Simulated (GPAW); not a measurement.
# 2H-TiI2 monolayer: work function by functional and basis, part 3 of 3

Wanted: work functions and dipole of 2H-TiI2 monolayer, with the cost of each level. Where a layer proves gapped, the work function hangs on where the smearing puts the Fermi level, and the band edges take its place.

GPAW 26.7.0; GPAW, PAW setups; layer in a repeated cell with vacuum, relaxation of atoms and in-plane cell (the session's first sound run).

So far, upper work function (eV): step 3 (the slab's potential, PBE, GPAW) 3.38; step 6 (RPBE) 3.29; step 7 (LDA) 3.64; step 8 (GPAW, PAW setups) 3.84; step 9 (mode fd, grid spacing 0.18 Å, PBE, GPAW) 3.39.

## (10) Atomic orbitals: mode = "lcao"

Atom-centred orbitals end a few angstrom from the surface, which tests how much the density's tail matters.

run.py

```python
import json
import numpy as np
from ase import Atoms
from gpaw import GPAW

slab = Atoms(
    ['I', 'Ti', 'I'],
    positions=[
        [-0.00000, 2.17401, 7.00000],
        [0.00000, -0.00000, 8.81434],
        [-0.00000, 2.17401, 10.62868]],
    cell=[[3.76548, 0.0, 0.0], [-1.88274, 3.261, 0.0], [0.0, 0.0, 17.6287]],
    pbc=[True, True, False])

slab.calc = GPAW(mode='lcao', basis='dzp', h=0.18, xc='PBE', kpts={'size': (9, 9, 1), 'gamma': True},
                 occupations={'name': 'fermi-dirac', 'width': 0.05}, nbands='120%',
                 convergence={'density': 1e-05}, maxiter=200,
                 poissonsolver={'dipolelayer': 'xy'},
                 symmetry={'tolerance': 1e-3}, txt='slab.txt')
result = {}
energy = slab.get_potential_energy()
fermi = slab.calc.get_fermi_level()
v = slab.calc.get_electrostatic_potential().mean((0, 1)) - fermi
n = slab.calc.get_pseudo_density().mean((0, 1))
L = slab.cell[2, 2]
z = np.arange(len(v)) * L / len(v)
low, high = slab.positions[:, 2].min(), slab.positions[:, 2].max()
below, above = np.interp([low - 4.8, high + 4.8], z, v)
slopes = [np.interp(x, z, np.gradient(v, z)) for x in (low - 4.8, high + 4.8)]
eps = np.array([[slab.calc.get_eigenvalues(k, s) for k in range(len(slab.calc.get_ibz_k_points()))]
                for s in range(slab.calc.get_number_of_spins())]) - fermi
top, bottom = eps[eps < 0].max(), eps[eps > 0].min()
dipole = slab.get_dipole_moment()[2]
print(f'energy {energy:.4f} eV, Fermi level {fermi:.4f} eV, dipole {dipole:.5f} e A')
print(f'potential 4.8 A off the faces, from the Fermi level: lower {below:.4f} eV, upper {above:.4f} eV')
print(f'slope of the potential there: lower {slopes[0]:.5f}, upper {slopes[1]:.5f} eV/A')
print(f'nearest levels on the mesh: {top:.4f} and {bottom:.4f} eV')
print('magnetic moment', round(slab.get_magnetic_moment(), 3))
result.update(energy=energy, fermi=fermi, dipole=dipole, below=below, above=above, slopes=slopes, edges=[top, bottom],
              z=z.tolist(), v=v.tolist(), n=n.tolist(), positions=slab.positions.tolist(),
              forces=slab.get_forces(apply_constraint=False).tolist(), moments=slab.get_magnetic_moments().tolist())
json.dump(result, open('result.json', 'w'))
```

The run is started by

```bash
$ OMP_NUM_THREADS=1 OPENBLAS_NUM_THREADS=1 python run.py
```

Elapsed: 52 s, on 1 thread of AMD EPYC 9R14 (Zen 4), shared host; peak memory 0.29 GiB.

This step gave:

| Property | Result |
| --- | --- |
| levels nearest the Fermi level on the mesh | -0.3160, 0.3861 eV from the Fermi level |
| upper work function | 3.077 eV |
| lower work function | 3.073 eV |
| upper ionisation energy | 3.393 eV |

Electrostatic potential energy of an electron (without an applied field's), less the Fermi level, planar mean against z:

z (Å), electrostatic potential energy of an electron (without an applied field's), less the Fermi level, planar mean (eV) and a bar from the least value:
```
      0.0        3.1 ##############################
      0.5        3.1 ##############################
      1.0        3.1 ##############################
      1.5        3.1 ##############################
      2.0        3.1 ##############################
      2.5        3.1 ##############################
      3.0        3.1 ##############################
      3.5        3.1 ##############################
      4.0        3.1 ##############################
      4.5        3.1 ##############################
      5.0        3.0 ##############################
      5.5        2.5 #############################
      6.0        0.0 ##########################
      6.5       -9.2 ##############
      7.0      -20.2 
      7.5      -10.2 #############
      8.0       -4.1 #####################
      8.5       -9.1 ##############
      9.0      -10.9 ############
      9.5       -4.6 ####################
     10.0       -7.4 #################
     10.5      -19.2 #
     11.0      -12.9 #########
     11.5       -1.5 ########################
     12.0        2.1 #############################
     12.5        2.9 ##############################
     13.0        3.1 ##############################
     13.5        3.1 ##############################
     14.0        3.1 ##############################
     14.5        3.1 ##############################
     15.0        3.1 ##############################
     15.5        3.1 ##############################
     16.0        3.1 ##############################
     16.5        3.1 ##############################
     17.0        3.1 ##############################
     17.5        3.1 ##############################
```

The highest filled level lies 0.316 eV under the Fermi level, so the ionisation energy from the upper face is 3.077 + 0.316 = 3.393 eV, against 3.675 eV in the base run.

## (11) All levels side by side

Times are for 1 thread of AMD EPYC 9R14 (Zen 4), shared host. The series side by side:

```
no.         run  upper ionisation energy (eV)  time  memory (GiB)
  1          pw                         3.675  21 s          0.19
  2  optPBE vdW                         3.936  31 s          0.33
  3      revPBE                         3.574  21 s          0.19
  4        RPBE                         3.575  18 s          0.19
  5         LDA                         3.930  16 s          0.18
  6     vdW DF2                         4.112  27 s          0.33
  7          fd                         3.677  56 s          0.46
  8        lcao                         3.393  52 s          0.29
```

## (12) Side by side

Results and costs are gathered.

This step: comparison of work functions, dipole and cost (GPAW 26.7.0).

Ladder, by row:

```
      step  code  work function, upper (eV)  work function, lower (eV)  dipole (e Å)  wall time (s)  peak memory (GiB)  threads
        pw  GPAW                      3.385                      3.381      -1.03e-4          21.49               0.19        1
optPBE-vdW  GPAW                      3.656                      3.652      -1.03e-4           31.4               0.33        1
    revPBE  GPAW                      3.283                      3.279      -1.03e-4          21.19               0.19        1
      RPBE  GPAW                      3.285                      3.281      -1.03e-4          18.21               0.19        1
       LDA  GPAW                      3.642                      3.638      -1.02e-4           16.2               0.18        1
   vdW-DF2  GPAW                      3.843                      3.839      -1.03e-4          27.18               0.33        1
        fd  GPAW                      3.388                      3.385      -2.57e-4             56               0.46        1
      lcao  GPAW                      3.077                      3.073      -2.57e-4          52.26               0.29        1
```

## (13) A changed run

One more run, with changed settings.

This step: GPAW, PAW setups; slab in vacuum (GPAW 26.7.0).

run.py: that of step 10 with these lines changed.

```diff
@@ -3,3 +3,3 @@
 from ase import Atoms
-from gpaw import GPAW
+from gpaw import GPAW, PW
 
@@ -14,5 +14,5 @@
 
-slab.calc = GPAW(mode='lcao', basis='dzp', h=0.18, xc='PBE', kpts={'size': (9, 9, 1), 'gamma': True},
-                 occupations={'name': 'fermi-dirac', 'width': 0.05}, nbands='120%',
-                 convergence={'density': 1e-05}, maxiter=200,
+slab.calc = GPAW(mode=PW(400), xc='PBE', kpts={'size': (9, 9, 1), 'gamma': True},
+                 occupations={'name': 'fermi-dirac', 'width': 0.05}, nbands='160%',
+                 convergence={'density': 1e-05}, maxiter=6,
                  poissonsolver={'dipolelayer': 'xy'},
```

Run time: 8.6 s. Hardware: 1 thread; peak memory 0.19 GiB.

The run stopped without converging, so none of its numbers is a property of the system.

The fault put into the input: too few SCF iterations (maxiter = 6).

## (14) Results

```json
{
 "work function, both faces (Fermi level placed in the gap by the smearing)": "3.38 eV",
 "ionisation energy from the upper face (highest filled level on the mesh)": "3.68 eV",
 "electron affinity from the upper face (lowest empty Kohn-Sham level on the mesh)": "3.00 eV",
 "dipole along the normal": "-1.0e-4 e Å, near the numerical noise"
}
```

What this shows: With plane waves and PBE the ionisation energy from the upper face is 3.68 eV and the Kohn-Sham electron affinity 3.00 eV. The levels nearest the Fermi level on the mesh lie 0.678 eV apart, so the slab is gapped there: the smearing puts the Fermi level inside the gap, and from either face the ionisation energy is the work function plus 0.29 eV. Both are Kohn-Sham levels on the mesh, and semilocal gaps are too small, so the affinity tends to come out too large and the ionisation energy too small. Work functions of a gapped slab move with the place of the Fermi level in the gap; over the runs without a planted fault the highest filled level on the mesh lies 3.39 (lcao) to 4.11 eV (vdW-DF2) under the upper vacuum level. With elements this heavy, spin-orbit coupling can move band edges by tenths of an eV. The layer's cell and atoms come from the relaxation; spin-orbit coupling and temperature are left out.

[Logs are printed without paths, hosts, clocks, repeated set-up lines and the standing remarks that a program may print on its own settings, such as how far it seeks lower states.]

[Hosts, paths, dates, database ids (printed as entryN), source tags and the programs' standing remarks are cut or masked in the printed files.]
